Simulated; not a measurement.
# λ, α²F and ρ(T) of Ni (Fm-3m), part 3 of 4

Wanted: the electron–phonon coupling λ, α²F(ω) and the phonon-limited resistivity of Ni (Fm-3m), on meshes from cheap to dear.

DFT PBE, scalar-relativistic, plane waves, PAW.

So far, resistivity at 300 K (μΩ cm): step 4 (electron–phonon run: q 2×2×2, k 8×8×8, scattering 12×12×12) 2.13. Also log mean phonon energy ħω_log, spin up (meV): step 4 22.8. The relaxed cell has a = 3.518 Å (conventional setting).

## 5. Coupling and resistivity: q 3×3×3, k 12×12×12, scattering 16×16×16

The next rung changes the q mesh, which sets the reach of the force constants and couplings; the k mesh of the density and its response; the scattering mesh, which samples the Fermi surface.

Input file input.yaml:

```yaml
crystal:
  lattice:
    - [0.0, 1.7590099864, 1.7590099864]
    - [1.7590099864, 0.0, 1.7590099864]
    - [1.7590099864, 1.7590099864, 0.0]
  atoms:
    - { symbol: Ni, position: [0.0, 0.0, 0.0], spin: 0.72 }
kpoints:
  mp_grid: { grid: [12, 12, 12] }
hamiltonian:
  xc: pbe
scf:
  occupations: { method: gaussian, width: 0.15 }
output:
  eigenvalues: true
  populations: true
magnetization:
  spin_polarized: true
phonons:
  method: dfpt
  qmesh: [3, 3, 3]
  temperatures: { t_max: 1000, t_step: 50 }
  qpath:
    path:
      - [[0.0, 0.0, 0.0], [0.5, 0.0, 0.5], [0.625, 0.25, 0.625]]
      - [[0.375, 0.375, 0.75], [0.0, 0.0, 0.0], [0.5, 0.5, 0.5], [0.5, 0.25, 0.75], [0.5, 0.0, 0.5]]
    npoints: 10
  electrical_resistivity:
    mesh: [16, 16, 16]
    temperatures: [20.0, 50.0, 80.0, 100.0, 150.0, 200.0, 273.0, 300.0, 400.0, 500.0, 600.0, 800.0]
```

Command:

```console
$ dft run input.yaml --threads 4 --pin off --max-ram 10240MiB --backend cpu --events-out ev --progress --plain --runs-dir out
```

Numbers of over 12 decimals in the logs are rounded to 6 here.

Log:

```text
[...]
Crystal: 1 atoms, lattice volume = 10.885 Å³
Basis set: ecut = 420 eV, 181 PW (Γ), exchange–correlation on 36×36×36 points (8 copies of the dense FFT grid, shifted against one another)
Bands: 14, of which v1, the nominal top of the filled ones, is band 9 counted from 1 (8 counted from 0)
Symmetry: 48 space group operations
[...]
k-points: 72 of 1728
[...]
Starting moments: Σ|m| = 0.72 μB on 1 of 1 site
[...]
SCF 1 converged in 10 iterations: F = -5839.730005 eV  dr2 = 1.09e-9
[...]
SCF iter   7: F=-5839.730005 eV  HF=-5839.730005 eV  |F-HF|=9.09e-13  |Δ(HF+E_count)|=  6.37e-12  Δρ=2.06e-8 (↑9.58e-9 ↓2.06e-8)  dr2=2.94e-14  dr2_m=7.10e-15  M=0.677 μB ∫|m|=0.771 μB  ethr=1.00e-12  ⟨swp⟩=3.5  Hψ=7437  notcnv=0
SCF 2 converged in 7 iterations: F = -5839.730005 eV  dr2 = 2.94e-14
[...]
SCF iter   7: F=-5839.730005 eV  HF=-5839.730005 eV  |F-HF|=9.09e-13  |Δ(HF+E_count)|=  6.37e-12  Δρ=2.03e-8 (↑9.70e-9 ↓2.03e-8)  dr2=2.85e-14  dr2_m=6.93e-15  M=0.677 μB ∫|m|=0.771 μB  ethr=1.00e-12  ⟨swp⟩=1.6  Hψ=4868  notcnv=0
SCF 3 converged in 7 iterations: F = -5839.730005 eV  dr2 = 2.85e-14
[...]
SCF converged after 7 iterations
Magnetization: 0.6769 μB (9.3385 up, 8.6615 down)
Absolute magnetization: 0.7723 μB (∫|ρ↑−ρ↓|, with the PAW one-centre terms)
[...]
Per-site moments (μB) at R_I (Å): [(0.717435, 1.026142)]
Free energy (F): -5839.730005 eV
[...]
Internal energy: -5839.711286 eV  (E = F + TS)
E sigma→0 (E₀):  -5839.720646 eV
Entropy (-TS):   -0.018718 eV (-18.718 meV/atom)
Fermi energy:    18.171462 eV
[...]
--- Band table (eV; the first three rows and the last of 144) ---
  k-point 0 ↑: bands = [... 5 lower, 15.6814, 15.6814, 15.6814, 16.8692, 16.8692, 41.6634, 45.6228, 45.6228, ... 1 higher]
  k-point 1 ↑: bands = [... 5 lower, 15.6128, 15.7406, 15.7406, 16.8451, 16.8451, 40.5684, 43.2542, 44.9811, ... 1 higher]
  k-point 2 ↑: bands = [... 5 lower, 15.4534, 15.8650, 15.8650, 16.8236, 16.8236, 36.6992, 42.4252, 44.0721, ... 1 higher]
  k-point 71 ↓: bands = [... 5 lower, 15.6885, 15.6885, 17.4214, 18.5951, 26.0182, 26.0182, 28.2463, 29.2980, ... 1 higher]
[...]
ASR residual: 7.720e-6 → 0.000e0 eV/Å²; symmetrization residual: 2.880e-12 eV/Å²
  ASR residual per site (eV/Å²): 7.72e-6
  Γ frequencies (cm⁻¹): 0.00 0.00 0.00
--- Phonons (arbitrary-q DFPT): 4 irreducible q on the 3×3×3 mesh ---
[...]
interpolated dispersion: 62 rows × 3 modes
[...]
--- Electrical resistivity: potentials and phonons of a 3×3×3 supercell ---
[...]
at the Fermi level of each mesh (of a tensor a third of its trace):
[...]
16×16×16     up              0.1681              5.2177    0.0592    0.0616          23.083
       16×16×16   down              1.5062              5.0083    0.3624    0.4375          23.029
          8×8×8     up              0.1538              5.2486    0.0650    0.0787          22.638
          8×8×8   down              1.5675              5.3659    0.4041    0.5263          23.429
          4×4×4     up              0.1175              5.4389    0.0741    0.1033          21.069
          4×4×4   down              0.5664              4.5424    0.1129    0.1787          23.596
  resistivity on the deck's mesh, µΩ·cm:
[...]
20.00     2.0429e-4              no     2.0429e-4     2.0429e-4     2.0429e-4       7.5805e-4         4.7692e-4
     50.00     3.3239e-2              no     3.3239e-2     3.3239e-2     3.3239e-2       6.2162e-2         3.9372e-2
     80.00     1.8367e-1              no     1.8367e-1     1.8367e-1     1.8367e-1       2.6382e-1         1.9938e-1
    100.00     3.3541e-1              no     3.3541e-1     3.3541e-1     3.3541e-1       4.3891e-1         3.5841e-1
    150.00     7.6439e-1              no     7.6439e-1     7.6439e-1     7.6439e-1       9.0616e-1         8.1133e-1
    200.00      1.1879e0              no      1.1879e0      1.1879e0      1.1879e0        1.3672e0          1.2615e0
    273.00      1.7761e0              no      1.7761e0      1.7761e0      1.7761e0        2.0182e0          1.8879e0
    300.00      1.9875e0              no      1.9875e0      1.9875e0      1.9875e0        2.2543e0          2.1130e0
    400.00      2.7546e0              no      2.7546e0      2.7546e0      2.7546e0        3.1173e0          2.9298e0
    500.00      3.5089e0              no      3.5089e0      3.5089e0      3.5089e0        3.9718e0          3.7326e0
    600.00      4.2580e0              no      4.2580e0      4.2580e0      4.2580e0        4.8259e0          4.5294e0
    800.00      5.7532e0              no      5.7532e0      5.7532e0      5.7532e0        6.5525e0          6.1163e0
[...]
vibrations of 27 cells: unjudged by the run; compare a larger repeat
[...]
--- Löwdin populations: 1 site ---
  site symbol       q [e]    m [muB]
     0     Ni     17.7782     0.7092
  spilling = 0.012323 (of n_electrons = 18.000000)
```

It took 73 s on 4 threads of Intel Xeon Platinum 8488C (Sapphire Rapids), shared host; peak memory 1.3 GiB.

Numbers from this step:

```
magnetization                                     : 0.6769 μB
absolute magnetization                            : 0.7723 μB
site moments                                      : 0.7174 μB
zero point energy                                 : 0.03708 eV/cell
highest frequency, solved or plainly interpolated : 298 cm⁻¹
Debye temperature (second moment)                 : 383 K
resistivity at 300 K                              : 1.987 μΩ cm
resistivity times mean free path                  : 4.211, 4.211, 4.211 × 10⁻¹⁶ Ω m² (xx, yy, zz)
coupling λ by branch                              : 0.134, 0.133, 0.065 (branches by rank of frequency)
coupling constant λ, spin up                      : 0.05919
coupling constant λ, spin down                    : 0.3624
log mean phonon energy ħω_log, spin up            : 23.08 meV
log mean phonon energy ħω_log, spin down          : 23.03 meV
density of states at the Fermi level, spin up     : 0.1681 states/eV a spin and cell
density of states at the Fermi level, spin down   : 1.506 states/eV a spin and cell
transport coupling constant λ_tr, spin up         : 0.06165, 0.06165, 0.06165 (xx, yy, zz)
```

One curve a spin channel. Eliashberg function α²F against phonon energy:

| phonon energy (meV) | α²F up | α²F tr up | α²F down | α²F tr down |
| --- | --- | --- | --- | --- |
| 3 | 0 | 0 | 0 | 0 |
| 4 | 1.4e-4 | 0 | 1.4e-4 | 1.0e-4 |
| 5 | 3.0e-4 | 1.0e-4 | 4.8e-4 | 3.0e-4 |
| 6 | 5.3e-4 | 2.0e-4 | 9.6e-4 | 6.6e-4 |
| 7 | 7.7e-4 | 3.0e-4 | 0.00162 | 0.00125 |
| 8 | 0.00112 | 5.2e-4 | 0.00278 | 0.00214 |
| 9 | 0.00157 | 8.7e-4 | 0.00414 | 0.00317 |
| 10 | 0.00201 | 0.00121 | 0.00610 | 0.00500 |
| 11 | 0.00252 | 0.00166 | 0.00922 | 0.00802 |
| 12 | 0.00332 | 0.00231 | 0.0147 | 0.0139 |
| 13 | 0.00436 | 0.00316 | 0.0220 | 0.0226 |
| 14 | 0.00590 | 0.00450 | 0.0338 | 0.0374 |
| 15 | 0.00802 | 0.00637 | 0.0491 | 0.0563 |
| 16 | 0.0116 | 0.00970 | 0.0718 | 0.0826 |
| 17 | 0.0192 | 0.0186 | 0.109 | 0.130 |
| 18 | 0.0263 | 0.0296 | 0.153 | 0.191 |
| 19 | 0.0277 | 0.0329 | 0.181 | 0.226 |
| 20 | 0.0295 | 0.0366 | 0.215 | 0.266 |
| 21 | 0.0316 | 0.0403 | 0.251 | 0.309 |
| 22 | 0.0339 | 0.0431 | 0.286 | 0.350 |
| 23 | 0.0364 | 0.0456 | 0.317 | 0.386 |
| 24 | 0.0397 | 0.0493 | 0.351 | 0.429 |
| 25 | 0.0444 | 0.0571 | 0.396 | 0.487 |
| 26 | 0.0361 | 0.0415 | 0.244 | 0.276 |
| 27 | 0.0397 | 0.0428 | 0.239 | 0.278 |
| 28 | 0.0389 | 0.0370 | 0.209 | 0.264 |
| 29 | 0.0342 | 0.0298 | 0.163 | 0.210 |
| 30 | 0.00956 | 0.00883 | 0.0371 | 0.0395 |
| 31 | 0.0272 | 0.0240 | 0.109 | 0.137 |
| 32 | 0.0757 | 0.0569 | 0.263 | 0.323 |
| 33 | 0.0679 | 0.0614 | 0.279 | 0.357 |
| 34 | 0.0354 | 0.0355 | 0.174 | 0.216 |
| 35 | 0.0161 | 0.0182 | 0.0943 | 0.108 |
| 36 | 0.00616 | 0.00834 | 0.0316 | 0.0391 |

By its own test the run is not converged in the mesh. λ = 0.332 and 1.99 μΩ cm at 300 K, against 0.312 and 2.13 in the run with q 2×2×2, k 8×8×8, scattering 12×12×12 (+6.5 % and -6.8 %). The run's own test puts 25 % between its two finest meshes on the component of the resistivity at 300 K that moves most, more than that change. By the run's own test λ of one spin channel moves by 12 % between its two finest scattering meshes.

## 6. Resistivity: q 4×4×4, k 16×16×16, scattering 20×20×20

The next rung changes the q mesh, which sets the reach of the force constants and couplings; the k mesh of the density and its response; the scattering mesh, which samples the Fermi surface.

Changes to input.yaml since step 5:

```diff
@@ -8,3 +8,3 @@
 kpoints:
-  mp_grid: { grid: [12, 12, 12] }
+  mp_grid: { grid: [16, 16, 16] }
 hamiltonian:
@@ -20,3 +20,3 @@
   method: dfpt
-  qmesh: [3, 3, 3]
+  qmesh: [4, 4, 4]
   temperatures: { t_max: 1000, t_step: 50 }
@@ -28,3 +28,3 @@
   electrical_resistivity:
-    mesh: [16, 16, 16]
+    mesh: [20, 20, 20]
     temperatures: [20.0, 50.0, 80.0, 100.0, 150.0, 200.0, 273.0, 300.0, 400.0, 500.0, 600.0, 800.0]
```

Log:

```text
[...]
Crystal: 1 atoms, lattice volume = 10.885 Å³
Basis set: ecut = 420 eV, 181 PW (Γ), exchange–correlation on 36×36×36 points (8 copies of the dense FFT grid, shifted against one another)
Bands: 14, of which v1, the nominal top of the filled ones, is band 9 counted from 1 (8 counted from 0)
Symmetry: 48 space group operations
[...]
k-points: 145 of 4096
[...]
Starting moments: Σ|m| = 0.72 μB on 1 of 1 site
[...]
SCF 1 converged in 12 iterations: F = -5839.730174 eV  dr2 = 9.29e-9
[...]
SCF iter   7: F=-5839.730174 eV  HF=-5839.730174 eV  |F-HF|=3.64e-12  |Δ(HF+E_count)|=  9.09e-13  Δρ=1.13e-7 (↑8.31e-8 ↓1.13e-7)  dr2=1.95e-12  dr2_m=3.44e-14  M=0.607 μB ∫|m|=0.698 μB  ethr=1.00e-12  ⟨swp⟩=3.3  Hψ=14875  notcnv=0
SCF 2 converged in 7 iterations: F = -5839.730174 eV  dr2 = 1.95e-12
[...]
SCF iter   7: F=-5839.730174 eV  HF=-5839.730174 eV  |F-HF|=3.64e-12  |Δ(HF+E_count)|=  9.09e-13  Δρ=1.14e-7 (↑8.38e-8 ↓1.14e-7)  dr2=1.97e-12  dr2_m=3.42e-14  M=0.607 μB ∫|m|=0.698 μB  ethr=1.00e-12  ⟨swp⟩=1.3  Hψ=9432  notcnv=0
SCF 3 converged in 7 iterations: F = -5839.730174 eV  dr2 = 1.97e-12
[...]
SCF converged after 7 iterations
Magnetization: 0.6066 μB (9.3033 up, 8.6967 down)
Absolute magnetization: 0.6985 μB (∫|ρ↑−ρ↓|, with the PAW one-centre terms)
[...]
Per-site moments (μB) at R_I (Å): [(0.645291, 1.026142)]
Free energy (F): -5839.730174 eV
[...]
Internal energy: -5839.710756 eV  (E = F + TS)
E sigma→0 (E₀):  -5839.720465 eV
Entropy (-TS):   -0.019418 eV (-19.418 meV/atom)
Fermi energy:    18.175925 eV
[...]
--- Band table (eV; the first three rows and the last of 290) ---
  k-point 0 ↑: bands = [... 5 lower, 15.7303, 15.7303, 15.7303, 16.9185, 16.9185, 41.6585, 45.6268, 45.6268, ... 1 higher]
  k-point 1 ↑: bands = [... 5 lower, 15.6904, 15.7647, 15.7647, 16.9039, 16.9039, 41.1442, 43.7982, 45.2204, ... 1 higher]
  k-point 2 ↑: bands = [... 5 lower, 15.5855, 15.8515, 15.8515, 16.8758, 16.8758, 38.7962, 42.7147, 44.5154, ... 1 higher]
  k-point 144 ↓: bands = [... 5 lower, 15.6677, 15.6677, 17.3974, 18.5652, 26.0101, 26.0101, 28.2361, 29.2902, ... 1 higher]
[...]
ASR residual: 8.573e-5 → 0.000e0 eV/Å²; symmetrization residual: 2.577e-12 eV/Å²
  ASR residual per site (eV/Å²): 8.57e-5
  Γ frequencies (cm⁻¹): 0.00 0.00 0.00
--- Phonons (arbitrary-q DFPT): 8 irreducible q on the 4×4×4 mesh ---
[...]
interpolated dispersion: 62 rows × 3 modes
[...]
--- Electrical resistivity: potentials and phonons of a 4×4×4 supercell ---
[...]
at the Fermi level of each mesh (of a tensor a third of its trace):
[...]
20×20×20     up              0.1741              5.0776    0.0579    0.0587          22.828
       20×20×20   down              1.4647              4.8111    0.3456    0.4074          22.747
       10×10×10     up              0.1779              5.0732    0.0585    0.0692          22.961
       10×10×10   down              1.5660              5.0006    0.3644    0.4688          22.626
          5×5×5     up              0.1664              5.3220    0.0833    0.1124          21.544
          5×5×5   down              2.1310              5.6235    0.4572    0.8310          22.059
  resistivity on the deck's mesh, µΩ·cm:
[...]
20.00     3.1639e-4             yes     3.1639e-4     3.1639e-4     3.1639e-4       1.3289e-3         8.9639e-4
     50.00     3.5052e-2              no     3.5052e-2     3.5052e-2     3.5052e-2       6.3886e-2         4.3879e-2
     80.00     1.8590e-1              no     1.8590e-1     1.8590e-1     1.8590e-1       2.6361e-1         2.0733e-1
    100.00     3.3827e-1              no     3.3827e-1     3.3827e-1     3.3827e-1       4.3849e-1         3.6933e-1
    150.00     7.7182e-1              no     7.7182e-1     7.7182e-1     7.7182e-1       9.0844e-1         8.3352e-1
    200.00      1.2015e0              no      1.2015e0      1.2015e0      1.2015e0        1.3740e0          1.2972e0
    273.00      1.7987e0              no      1.7987e0      1.7987e0      1.7987e0        2.0323e0          1.9434e0
    300.00      2.0131e0              no      2.0131e0      2.0131e0      2.0131e0        2.2710e0          2.1756e0
    400.00      2.7899e0              no      2.7899e0      2.7899e0      2.7899e0        3.1429e0          3.0174e0
    500.00      3.5511e0              no      3.5511e0      3.5511e0      3.5511e0        4.0046e0          3.8427e0
    600.00      4.3038e0              no      4.3038e0      4.3038e0      4.3038e0        4.8630e0          4.6591e0
    800.00      5.7988e0              no      5.7988e0      5.7988e0      5.7988e0        6.5998e0          6.2784e0
[...]
vibrations of 64 cells: unjudged by the run; compare a larger repeat
[...]
--- Löwdin populations: 1 site ---
  site symbol       q [e]    m [muB]
     0     Ni     17.7785     0.6363
  spilling = 0.012303 (of n_electrons = 18.000000)
```

It took 3.6 min on 4 threads; peak memory 3.4 GiB; 13 min of CPU time.

Numbers from this step:

- magnetization: 0.6066 μB
- absolute magnetization: 0.6985 μB
- site moments: 0.6453 μB
- zero point energy: 0.03728 eV/cell
- highest frequency, solved or plainly interpolated: 293.9 cm⁻¹
- Debye temperature (second moment): 386 K
- resistivity at 300 K: 2.013 μΩ cm
- resistivity times mean free path: 4.332, 4.332, 4.332 × 10⁻¹⁶ Ω m² (xx, yy, zz)
- coupling λ by branch: 0.133, 0.124, 0.0582 (branches by rank of frequency)
- coupling constant λ, spin up: 0.05786
- coupling constant λ, spin down: 0.3456
- log mean phonon energy ħω_log, spin up: 22.83 meV
- log mean phonon energy ħω_log, spin down: 22.75 meV
- density of states at the Fermi level, spin up: 0.1741 states/eV a spin and cell
- density of states at the Fermi level, spin down: 1.465 states/eV a spin and cell
- transport coupling constant λ_tr, spin up: 0.05873, 0.05873, 0.05873 (xx, yy, zz)

One curve a spin channel. Eliashberg function α²F against phonon energy:

| phonon energy (meV) | α²F up | α²F tr up | α²F down | α²F tr down |
| --- | --- | --- | --- | --- |
| 2 | 0 | 0 | 0 | 0 |
| 4 | 3.6e-4 | 1.0e-4 | 5.6e-4 | 3.6e-4 |
| 6 | 8.6e-4 | 4.6e-4 | 0.00156 | 0.00122 |
| 8 | 0.00162 | 9.6e-4 | 0.00396 | 0.00320 |
| 10 | 0.00263 | 0.00186 | 0.00995 | 0.00918 |
| 12 | 0.00413 | 0.00313 | 0.0222 | 0.0240 |
| 14 | 0.00637 | 0.00517 | 0.0415 | 0.0492 |
| 16 | 0.0103 | 0.00869 | 0.0694 | 0.0826 |
| 18 | 0.0190 | 0.0188 | 0.120 | 0.145 |
| 20 | 0.0268 | 0.0313 | 0.188 | 0.226 |
| 22 | 0.0307 | 0.0375 | 0.258 | 0.306 |
| 24 | 0.0364 | 0.0450 | 0.320 | 0.382 |
| 26 | 0.0327 | 0.0398 | 0.250 | 0.281 |
| 28 | 0.0387 | 0.0397 | 0.218 | 0.253 |
| 30 | 0.0210 | 0.0194 | 0.0960 | 0.122 |
| 32 | 0.0607 | 0.0462 | 0.196 | 0.237 |
| 34 | 0.0423 | 0.0404 | 0.183 | 0.219 |
| 36 | 0.00478 | 0.00738 | 0.0226 | 0.0281 |

By its own test the run is not converged in the mesh. λ = 0.315 and 2.01 μΩ cm at 300 K, against 0.332 and 1.99 in the run with q 3×3×3, k 12×12×12, scattering 16×16×16 (-5.1 % and +1.3 %). The run's own test puts 11 % between its two finest meshes on the component of the resistivity at 300 K that moves most, more than that change.

(Part 3 of 4 ends here.)

[Logs are printed without paths, hosts, clocks, repeated set-up lines and the standing remarks that a program may print on its own settings, such as how far it seeks lower states.]

[Hosts, paths, dates, database ids (printed as entryN), source tags and the programs' standing remarks are cut or masked in the printed files.]
